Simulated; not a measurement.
# The gap of Y2CF2/Y2CF2 (MXene multilayer): a ladder of methods and an error budget

The study climbs from cheap functionals to G0W0 on Y2CF2/Y2CF2 (MXene multilayer) and then asks what each convergence step is worth.

Method: density functionals, hybrids, G0W0, plane waves, PAW.

## Step 1: The structure

The cell holds 10 atoms: 2 C, 4 Y and 4 F. Cell: a = 3.560 Å, b = 3.560 Å, c = 50.600 Å, α = 90.0°, β = 90.0°, γ = 120.0°. It derives from C1F2Y2. Regions: layer 1 (Y2CF2), 5 atoms (1 C, 2 Y and 2 F); layer 2 (Y2CF2), 5 atoms (1 C, 2 Y and 2 F). Vacuum lies along c.

Structure file:

```cif
data_structure
_symmetry_space_group_name_H-M 'P 1'
_symmetry_Int_Tables_number 1
_cell_length_a 3.5600
_cell_length_b 3.5600
_cell_length_c 50.6000
_cell_angle_alpha 90.000
_cell_angle_beta 90.000
_cell_angle_gamma 120.000
_cell_volume 555.37
loop_
_atom_site_label
_atom_site_type_symbol
_atom_site_fract_x
_atom_site_fract_y
_atom_site_fract_z
_atom_site_occupancy
C1 C 0.00000 0.00000 0.42885 1
Y2 Y 0.33333 0.66667 0.45455 1
Y3 Y 0.66667 0.33333 0.40316 1
F4 F 0.66667 0.33333 0.47332 1
F5 F 0.33333 0.66667 0.38439 1
C6 C 0.00000 0.00000 0.57115 1
Y7 Y 0.33333 0.66667 0.59684 1
Y8 Y 0.66667 0.33333 0.54545 1
F9 F 0.66667 0.33333 0.61561 1
F10 F 0.33333 0.66667 0.52668 1
```

The start is a generated structure, not a measured one. At the settings of the band run the largest force is still 0.07 eV/Å. The default PAW set here is soft_2. Its files were made with PBE. The Coulomb interaction is cut off across the vacuum.

## Step 2: Relaxing the structure

A relaxation at this level of theory: leftover forces would pass straight into the levels.

This step: DFT, PBE-D3(BJ), plane waves, PAW.

input.yaml

```yaml
crystal:
  lattice:
    - [3.56, 0.0, 0.0]
    - [-1.78, 3.0830504375, 0.0]
    - [0.0, 0.0, 50.6]
  atoms:
    - { symbol: C, position: [0.0, 0.0, 0.4288537549] }
    - { symbol: "Y", position: [0.3333333333, 0.6666666667, 0.4545454545] }
    - { symbol: "Y", position: [0.6666666667, 0.3333333333, 0.4031620553] }
    - { symbol: F, position: [0.6666666667, 0.3333333333, 0.4733201581] }
    - { symbol: F, position: [0.3333333333, 0.6666666667, 0.3843873518] }
    - { symbol: C, position: [0.0, 0.0, 0.5711462451] }
    - { symbol: "Y", position: [0.3333333333, 0.6666666667, 0.5968379447] }
    - { symbol: "Y", position: [0.6666666667, 0.3333333333, 0.5454545455] }
    - { symbol: F, position: [0.6666666667, 0.3333333333, 0.6156126482] }
    - { symbol: F, position: [0.3333333333, 0.6666666667, 0.5266798419] }
  periodic: [true, true, false]
kpoints:
  mp_grid: { grid: [9, 9, 1] }
hamiltonian:
  xc: pbe
  dispersion: d3bj
scf:
  occupations: { method: fermi_dirac, width: 0.02 }
relax:
  f_tol: 0.01
  max_steps: 100
  cell: {}
```

On the command line:

```console
$ dft run input.yaml --threads 4 --pin off --max-ram 17510MiB --backend cpu --events-out ev --progress --plain --runs-dir out
```

Numbers of over 12 decimals in the logs are rounded to 6 here.

What it wrote:

```text
Engine: dft, aarch64-unknown-linux-gnu
Pseudopotentials: kind: paw
Pseudopotential: C, paw, valence charge 4, recommended cutoff 420 eV (normal), C.paw
Pseudopotential: Y, paw, valence charge 11, recommended cutoff 420 eV (normal), Y.paw
Pseudopotential: F, paw, valence charge 7, recommended cutoff 420 eV (normal), F.paw
Functional definition: PBE
  parameter kappa = 0.804
  parameter beta = 0.066725
  exchange = pbe_x(kappa = kappa, mu = beta*pi^2/3)
  correlation = pbe_c(beta = beta)
Crystal: 10 atoms, lattice volume = 555.368 Å³
Basis set: ecut = 420 eV, 10711 PW (Γ), exchange–correlation on 48×48×720 points (8 copies of the dense FFT grid, shifted against one another)
Bands: 50, of which v1, the nominal top of the filled ones, is band 40 counted from 1 (39 counted from 0)
Symmetry: 12 space group operations
Space group: P-3m1 (ITA 164), of the structure as read, at distance tolerance 8.2e-5 Å
k-points: 12 of 81
Non-local potential: C, projectors of the file, l = 0: 2, l = 1: 2, l = 2: 1
Non-local potential: Y, projectors of the file, l = 0: 3, l = 1: 2, l = 2: 2, l = 3: 1
Non-local potential: F, projectors of the file, l = 0: 2, l = 1: 2, l = 2: 1
PAW form: soft (Blöchl's): semilocal exchange-correlation on the pseudo side does not see the compensation charge
PAW one-centre angular grid: C, 110 points (default); XC on 64 Gauss nodes
PAW one-centre angular grid: Y, 590 points (default); XC on 64 Gauss nodes
PAW one-centre angular grid: F, 110 points (default); XC on 64 Gauss nodes
Initial density: superposition of atomic densities (neutral atoms: chi_scale 0, normalization atom), corrected by the library's trained network
Initial wavefunctions: pseudopotential atomic-orbital guess
Functional: x = pbe(κ = 0.804, μ = 0.219515), c = pbe(β = 0.066725)
SCF iter   1: F=—  HF=-19143.805975 eV  |F-HF|=—  |Δ(HF+E_count)|=         —  Δρ=2.67e-3  dr2=6.10e-2  ethr=1.77e-3  ⟨swp⟩=18.1  Hψ=4225  notcnv=0  defer=3
preconditioner: auto → Resta (q_TF=auto, 1.975 Å⁻¹)  ε∞=1.7  [insulator: Δε(μ)=1.449 eV  Ē_g=14.695 eV  σ=0.020 eV  W_gap=1.00  n_scr=30 (ndim 8)  ℏωp=12.6 eV  f_vac=0.717  D(μ)=0.00/eV (n_scr^D=0)  ε∞_Penn≈1.7  vacuum switching on, ρ_ref=1.6e-2 e/Å³]
SCF iter   2: F=—  HF=-19143.804477 eV  |F-HF|=—  |Δ(HF+E_count)|=   1.50e-3  Δρ=1.66e-3  dr2=5.91e-2  ethr=7.63e-5  ⟨swp⟩=6.0  Hψ=1581  notcnv=0  defer=36
SCF iter   3: F=—  HF=-19143.798811 eV  |F-HF|=—  |Δ(HF+E_count)|=   5.67e-3  Δρ=9.60e-4  dr2=1.31e-2  ethr=7.39e-5  ⟨swp⟩=3.9  Hψ=824  notcnv=0  defer=36
SCF iter   4: F=—  HF=-19143.798151 eV  |F-HF|=—  |Δ(HF+E_count)|=   6.60e-4  Δρ=6.44e-4  dr2=2.28e-3  ethr=1.64e-5  ⟨swp⟩=2.9  Hψ=1018  notcnv=0  defer=42
[...]
SCF converged after 7 iterations
Free energy (F): -19144.854048 eV
Harris-Foulkes:  -19144.854048 eV  (|F-HF|=1.34e-8)
Internal energy: -19144.854048 eV  (E = F + TS)
E sigma→0 (E₀):  -19144.854048 eV
Fermi energy:    -3.670623 eV
--- Per-component energies (eV) ---
  E_band       = -1566.390923
  E_kinetic    = 2229.452283
  E_local      = -436269.252195  (includes V_loc(G=0)·N_el)
  E_nonlocal   = 544.808792
  E_hartree    = 216875.547176
  E_xc         = -1115.707002
  E_vxc        = -1333.757529  (∫ρ·V_xc dr)
  E_paw        = -12300.619821  (= ΣΔE_a)
  E_vpaw       = -488.744897  (= ΣTr[D̂ρ^β])
  E_aug_tail   = 0.008295  (compensation charges beyond the density's cutoff)
  E_ewald      = 210892.755991
  E_disp       = -1.847565  (pairwise vdW)
  E_smearing   = -0.000000  (= −TS)
  E_closure    = -0.000000  (closes the sum)
  Σ components = -19144.854048   (vs F -19144.854048, Δ=0.00e0)
--- Forces (eV/Å), atoms counted from 1 ---
  atom   1  C      0.00000000     0.00000000    -0.00047750
  atom   2  Y      0.00000000    -0.00000000    -0.00027291
  atom   3  Y      0.00000000    -0.00000000    -0.00014899
  atom   4  F      0.00000000     0.00000000    -0.00014715
  atom   5  F     -0.00000000     0.00000000     0.00167760
  atom   6  C      0.00000000     0.00000000     0.00047750
  atom   7  Y     -0.00000000     0.00000000     0.00014899
  atom   8  Y     -0.00000000     0.00000000     0.00027291
  atom   9  F     -0.00000000     0.00000000    -0.00167760
  atom  10  F      0.00000000     0.00000000     0.00014715
  max |Σ_I F_I| component: 1.16e-18 eV/Å
--- 2D stress c σ (N/m, compression-positive) ---
        0.006486      -0.000000      -0.000000
       -0.000000       0.006486      -0.000000
       -0.000000      -0.000000       0.000000
  P = ½ c Tr σ = 0.0065 N/m
--- Relaxed structure (8 steps of the walk, 8 accepted, 2 SCFs on fresh bases) ---
  F+E_penalty+E_count = -19144.85404778 eV   max|allowed force component| = 1.678e-3 eV/Å   (the final SCF, on the basis selected at the relaxed cell)
  cell:  # Å, volume = 565.1447 Å³
    - [3.591197, 0, 0]
    - [-1.795599, 3.110068, 0]
    - [0, 0, 50.6]
  atoms:
    - { symbol: C, position: [2.089535262828242e-18, 4.179070525656483e-18, 0.435734] }
    - { symbol: Y, position: [0.333333, 0.666667, 0.462611] }
    - { symbol: Y, position: [0.666667, 0.333333, 0.408751] }
    - { symbol: F, position: [0.666667, 0.333333, 0.484841] }
    - { symbol: F, position: [0.333333, 0.666667, 0.385826] }
    - { symbol: C, position: [-2.0895352628282408e-18, -4.179070525656483e-18, 0.564266] }
    - { symbol: Y, position: [0.333333, 0.666667, 0.591249] }
    - { symbol: Y, position: [0.666667, 0.333333, 0.537389] }
    - { symbol: F, position: [0.666667, 0.333333, 0.614174] }
    - { symbol: F, position: [0.333333, 0.666667, 0.515159] }
```

Elapsed: 72 s, on 4 threads of Arm Neoverse V1, shared host; peak memory 1.2 GiB.

The steps of the relaxation:

```tsv
step	energy less that of the first step (eV)	largest force component (eV/Å)	volume (Å³)
1	0.0000	1.6239	555.37
2	-0.7919	0.7311	561.74
3	-0.9703	0.0859	566.31
4	-1.0193	0.2423	556.69
5	-1.0430	0.1024	561.43
6	-1.0493	0.0365	564.67
7	-1.0495	0.0060	564.57
8*	-1.0558	0.0059	564.57
9	-1.0555	0.0017	565.14
10*	-1.0560	0.0017	565.14
```

Relaxation steps marked * repeat the geometry before them on a plane-wave basis chosen anew for their cell, so energy and pressure can jump there.

The run keeps the 12 symmetry operations that it works with, so distortions that break them were not tested.

```tsv
cell as run	before	after	change
a (Å)	3.560	3.591	+0.9 %
b (Å)	3.560	3.591	+0.9 %
```

The atoms that moved most (Å, along periodic axes as changes of fractional coordinates times the final cell, across vacuum about the mean position):

```tsv
atom	dx	dy	dz	length
F10	0.000	0.000	-0.583	0.583
F4	0.000	0.000	0.583	0.583
Y2	0.000	0.000	0.408	0.408
Y8	0.000	0.000	-0.408	0.408
C1	0.000	0.000	0.348	0.348
C6	0.000	0.000	-0.348	0.348
Y7	0.000	0.000	-0.283	0.283
Y3	0.000	0.000	0.283	0.283
```

The relaxed structure:

```cif
data_structure
_symmetry_space_group_name_H-M 'P 1'
_symmetry_Int_Tables_number 1
_cell_length_a 3.5912
_cell_length_b 3.5912
_cell_length_c 50.6000
_cell_angle_alpha 90.000
_cell_angle_beta 90.000
_cell_angle_gamma 120.000
_cell_volume 565.14
loop_
_atom_site_label
_atom_site_type_symbol
_atom_site_fract_x
_atom_site_fract_y
_atom_site_fract_z
_atom_site_occupancy
C1 C 0.00000 0.00000 0.43573 1
Y2 Y 0.33333 0.66667 0.46261 1
Y3 Y 0.66667 0.33333 0.40875 1
F4 F 0.66667 0.33333 0.48484 1
F5 F 0.33333 0.66667 0.38583 1
C6 C 0.00000 0.00000 0.56427 1
Y7 Y 0.33333 0.66667 0.59125 1
Y8 Y 0.66667 0.33333 0.53739 1
F9 F 0.66667 0.33333 0.61417 1
F10 F 0.33333 0.66667 0.51516 1
```

## Step 3: PBE bands

Levels along a band path, at the cheap level, show where the edges lie and whether the meshes to come will hold them.

This step: DFT, PBE, plane waves, PAW.

The cell differs from the one that the last finished run ended in (c 50.600 → 46.300 Å).

input.yaml

```yaml
crystal:
  lattice:
    - [3.5911971115, 0.0, 0.0]
    - [-1.7955985558, 3.1100679286, 0.0]
    - [0.0, 0.0, 46.3]
  atoms:
    - { symbol: C, position: [0.0, 0.0, 0.4297657445] }
    - { symbol: "Y", position: [0.3333333333, 0.6666666667, 0.4591384985] }
    - { symbol: "Y", position: [0.6666666667, 0.3333333333, 0.4002769167] }
    - { symbol: F, position: [0.6666666667, 0.3333333333, 0.4834332773] }
    - { symbol: F, position: [0.3333333333, 0.6666666667, 0.375222731] }
    - { symbol: C, position: [0.0, 0.0, 0.5702342555] }
    - { symbol: "Y", position: [0.3333333333, 0.6666666667, 0.5997230833] }
    - { symbol: "Y", position: [0.6666666667, 0.3333333333, 0.5408615015] }
    - { symbol: F, position: [0.6666666667, 0.3333333333, 0.624777269] }
    - { symbol: F, position: [0.3333333333, 0.6666666667, 0.5165667227] }
  periodic: [true, true, false]
kpoints:
  mp_grid: { grid: [6, 6, 1] }
  band_path:
    path:
      - [0, 0, 0]
      - [0.5, 0, 0]
      - [0.3333333333333, 0.3333333333333, 0]
      - [0, 0, 0]
    npoints: 10
hamiltonian:
  xc: pbe
scf:
  occupations: { method: fermi_dirac, width: 0.02 }
  n_extra_bands: 7
output:
  eigenvalues: true
  forces: true
  stress: true
  write_density: true
  write_potential: true
  elf: true
  volumetric_format: npy
```

What it wrote:

```text
[...]
Crystal: 10 atoms, lattice volume = 517.119 Å³
Basis set: ecut = 420 eV, 9935 PW (Γ), exchange–correlation on 50×50×640 points (8 copies of the dense FFT grid, shifted against one another)
Bands: 47, of which v1, the nominal top of the filled ones, is band 40 counted from 1 (39 counted from 0)
Symmetry: 12 space group operations
[...]
k-points: 7 of 36
[...]
SCF iter   1: F=—  HF=-19143.005333 eV  |F-HF|=—  |Δ(HF+E_count)|=         —  Δρ=2.53e-3  dr2=3.42e-2  ethr=1.77e-3  ⟨swp⟩=19.4  Hψ=2123  notcnv=0  defer=1
[...]
SCF iter   9: F=-19142.998589 eV  HF=-19142.998589 eV  |F-HF|=7.03e-9  |Δ(HF+E_count)|=   2.63e-7  Δρ=3.80e-6  dr2=7.31e-8  ethr=1.25e-10  ⟨swp⟩=27.4  Hψ=3670  notcnv=0
SCF 1 converged in 9 iterations: F = -19142.998589 eV  dr2 = 7.31e-8
[...]
NSCF: frozen V_eff on 31 k-points
WARN: The output density's exchange-correlation potential varies sharply where the density is thin. Do not read a vacuum level from v_tot or v_xc, or from such a field of the output density. On a cell that repeats whose density bears no net charge and no dipole along the vacuum's axis use v_es (v_loc + v_h of the components); under efield.dipole_correction with no amplitude use v_es + v_field, which holds any externa [...]
SCF converged after 9 iterations
Free energy (F): -19142.998589 eV
[...]
Internal energy: -19142.998589 eV  (E = F + TS)
E sigma→0 (E₀):  -19142.998589 eV
Fermi energy:    -3.680792 eV
[...]
--- Forces (eV/Å), atoms counted from 1 ---
  atom   1  C      0.00000000    -0.00000000    -0.01568491
  atom   2  Y     -0.00000000     0.00000000    -0.05032772
  atom   3  Y      0.00000000    -0.00000000    -0.07120633
  atom   4  F      0.00000000    -0.00000000     0.00132971
  atom   5  F      0.00000000     0.00000000    -0.02824989
  atom   6  C      0.00000000     0.00000000     0.01568491
  atom   7  Y     -0.00000000     0.00000000     0.07120633
  atom   8  Y      0.00000000    -0.00000000     0.05032772
  atom   9  F     -0.00000000    -0.00000000     0.02824989
  atom  10  F     -0.00000000     0.00000000    -0.00132971
  max |Σ_I F_I| component: 3.47e-18 eV/Å
--- 2D stress c σ (N/m, compression-positive) ---
        2.857861      -0.000000       0.000000
       -0.000000       2.857861       0.000000
        0.000000       0.000000       0.000000
  P = ½ c Tr σ = 2.8579 N/m
--- Band table (eV; the first three rows and the last of 7) ---
  k-point 0: bands = [... 36 lower, -4.2436, -4.2436, -4.2430, -4.2430, -1.4124 (-1.4125°), -1.3900 (-1.3900°), -1.1422, -1.1422, ... 3 higher]
  k-point 1: bands = [... 36 lower, -4.9024, -4.8161, -4.3448, -4.3105, -1.8707, -1.7779, -1.1519 (-1.1519°), -1.0314 (-1.0314°), ... 3 higher]
  k-point 2: bands = [... 36 lower, -4.9584, -4.9108, -4.4174, -4.3930, -2.7760, -2.6140, -0.5328, -0.2734, ... 3 higher]
  k-point 6: bands = [... 36 lower, -5.3869, -5.3869, -4.8265, -4.7983, -1.4023, -1.1840, -0.3802, -0.3802, ... 3 higher]
  ° read free of the cell's end (the report's vacuum.weakly_bound_levels)
```

The job ended after 11 s (4 threads; peak memory 1.1 GiB).

Numbers from this step:

| Item | Value |
| --- | --- |
| filled bands | 40 |
| gap | 1.118 eV |
| valence top at | Γ |
| conduction bottom at | M |
| least direct gap | 1.278 eV |
| cell height | 46.30 Å |
| thickness between outer atoms | 11.55 Å |
| ionisation potential (top face) | 4.243 eV |
| electron affinity (top face) | 3.125 eV |

The gap is indirect, with the least direct gap 0.16 eV higher.

The electronic bands at the labelled points (eV, zero at the top of the highest nominally filled band):

```tsv
point	band 37	band 38	band 39	band 40	band 41	band 42	band 43	band 44
Γ	0.00	0.00	0.00	0.00	2.83	2.85	3.10	3.10
halfway	-0.88	-0.81	-0.15	-0.12	1.88	2.01	3.32	3.54
M	-0.58	-0.53	-0.18	-0.16	1.12	1.31	4.25	4.58
halfway	-0.70	-0.67	-0.58	-0.54	1.95	2.12	3.96	4.29
K	-1.14	-1.14	-0.58	-0.56	2.84	3.06	3.86	3.86
halfway	-0.85	-0.80	-0.42	-0.42	2.58	2.59	2.69	2.75
Γ	0.00	0.00	0.00	0.00	2.83	2.85	3.10	3.10
```

Valence density in the ca plane at fractional y = 0.333, with atoms of Y and F within 0.2 Å of it. It is the smooth field of the valence electrons, not physical close to the nuclei.

Ten steps, logarithmic in the rise over the least value, from '0' (0 e/Å³) to '9' (11 e/Å³), each cell a mean:
```
00000000000000000124443221111233211124443221
00000000000000000246764211112477521256764211
00000000000000000367776311113699731367776311
00000000000000000257775311112689731357775211
00000000000000000135653211111355311135653211
00000000000000001112322222222222111122322222
00000000000000001111112232232210011111112232
00000000000000011211112233333210011211112233
00000000000000001111122222222111011111222222
```
Columns run along c (16.0 Å, from fractional 0.24 to 0.59 of the cell), rows up along a (3.6 Å). Atoms in or near the plane, at fractional coordinates: Y at (0.40, 0.67), F at (0.48, 0.67), Y at (0.54, 0.67).

Electrostatic potential energy in the ca plane at fractional y = 0.333, with atoms of Y and F within 0.2 Å of it. With pseudopotentials it is smooth inside the atoms' cores, unlike the true potential.

Ten even steps from '0' (-57 eV) to '9' (0 eV), each cell a mean:
```
99999999999999999876568999988999999876568999
99999999999999999841014899999844799741015899
99999999999999998720002799999511398720002799
99999999999999998730003799999621499730003799
99999999999999999863236899999977999863236899
99999999999999999987778999988899999987788999
99999999999999999999999999877889999999999999
99999999999999999999999999877789999999999999
99999999999999999998889999888889999998889999
```
Columns run along c (16.0 Å, from fractional 0.24 to 0.59 of the cell; values clipped at the 3rd and 97th percentile), rows up along a (3.6 Å). Atoms in or near the plane, at fractional coordinates: Y at (0.40, 0.67), F at (0.48, 0.67), Y at (0.54, 0.67).

## Step 4: PBE+SOC

Spin-orbit coupling can split or shift the edges; a non-collinear run measures by how much.

This step: DFT, PBE with spin-orbit coupling, plane waves, PAW.

input.yaml, as its differences from that of step 3:

```diff
@@ -20,8 +20,4 @@
   band_path:
-    path:
-      - [0, 0, 0]
-      - [0.5, 0, 0]
-      - [0.3333333333333, 0.3333333333333, 0]
-      - [0, 0, 0]
-    npoints: 10
+    path: [[0.0, 0.0, 0.0], [0.5, 0.0, 0.0], [0.3333333333, 0.3333333333, 0.0]]
+    npoints: 1
 hamiltonian:
@@ -30,3 +26,6 @@
   occupations: { method: fermi_dirac, width: 0.02 }
-  n_extra_bands: 7
+  n_extra_bands: 14
+magnetization:
+  noncollinear: true
+  spin_orbit: true
 output:
```

What it wrote:

```text
[...]
non-collinear run that drives no moment, with spin-orbit: no starting moment large enough to seed its density (crystal.atoms[].spin), no starting occupations that ask for one, no magnetisation constraint and no magnetic field, so the semilocal B_xc is pinned to zero
Crystal: 10 atoms, lattice volume = 517.119 Å³
[...]
k-point 1: bands = [... 76 lower, -4.3435, -4.3435, -4.3093, -4.3093, -1.8695, -1.8695, -1.7766, -1.7766, ... 10 higher]
  k-point 2: bands = [... 76 lower, -4.4150, -4.4150, -4.3907, -4.3907, -2.7746, -2.7746, -2.6126, -2.6126, ... 10 higher]
  k-point 6: bands = [... 76 lower, -4.8242, -4.8242, -4.7962, -4.7962, -1.4011, -1.4011, -1.1829, -1.1829, ... 10 higher]
  ° read free of the cell's end (the report's vacuum.weakly_bound_levels)
[key lines of the parts left out:]
SCF converged after 12 iterations
Magnetization: |M| = 0.0000 μB,  M = (+0.0000, +0.0000, +0.0000) μB
Free energy (F): -19145.907301 eV
Fermi energy:    -3.679399 eV
P = ½ c Tr σ = 2.8538 N/m
```

It took 56 s on 4 threads; peak memory 3.2 GiB; 3.6 min of CPU time.

Numbers from this step:

| Property | Result |
| --- | --- |
| gap | 1.114 eV |
| valence top at | Γ |
| conduction bottom at | M |
| least direct gap | 1.275 eV |
| ionisation potential (top face) | 4.238 eV |
| electron affinity (top face) | 3.124 eV |

The gap is that of PBE.

(Part 1 of 2 ends here.)

[Paths, hosts, dates, memory and timing lines, banners, echoed tables and standing remarks are left out of the program output.]

[Logs are printed without paths, hosts, clocks, repeated set-up lines and the standing remarks that a program may print on its own settings, such as how far it seeks lower states.]

[Runs of the session that timed out or met a known fault of the program may be left out.]

[Cells called generated may have been cut or substituted from an entry of the Crystallography Open Database or the Materials Project.]

[Hosts, paths, dates, database ids (printed as entryN), source tags and the programs' standing remarks are cut or masked in the printed files.]
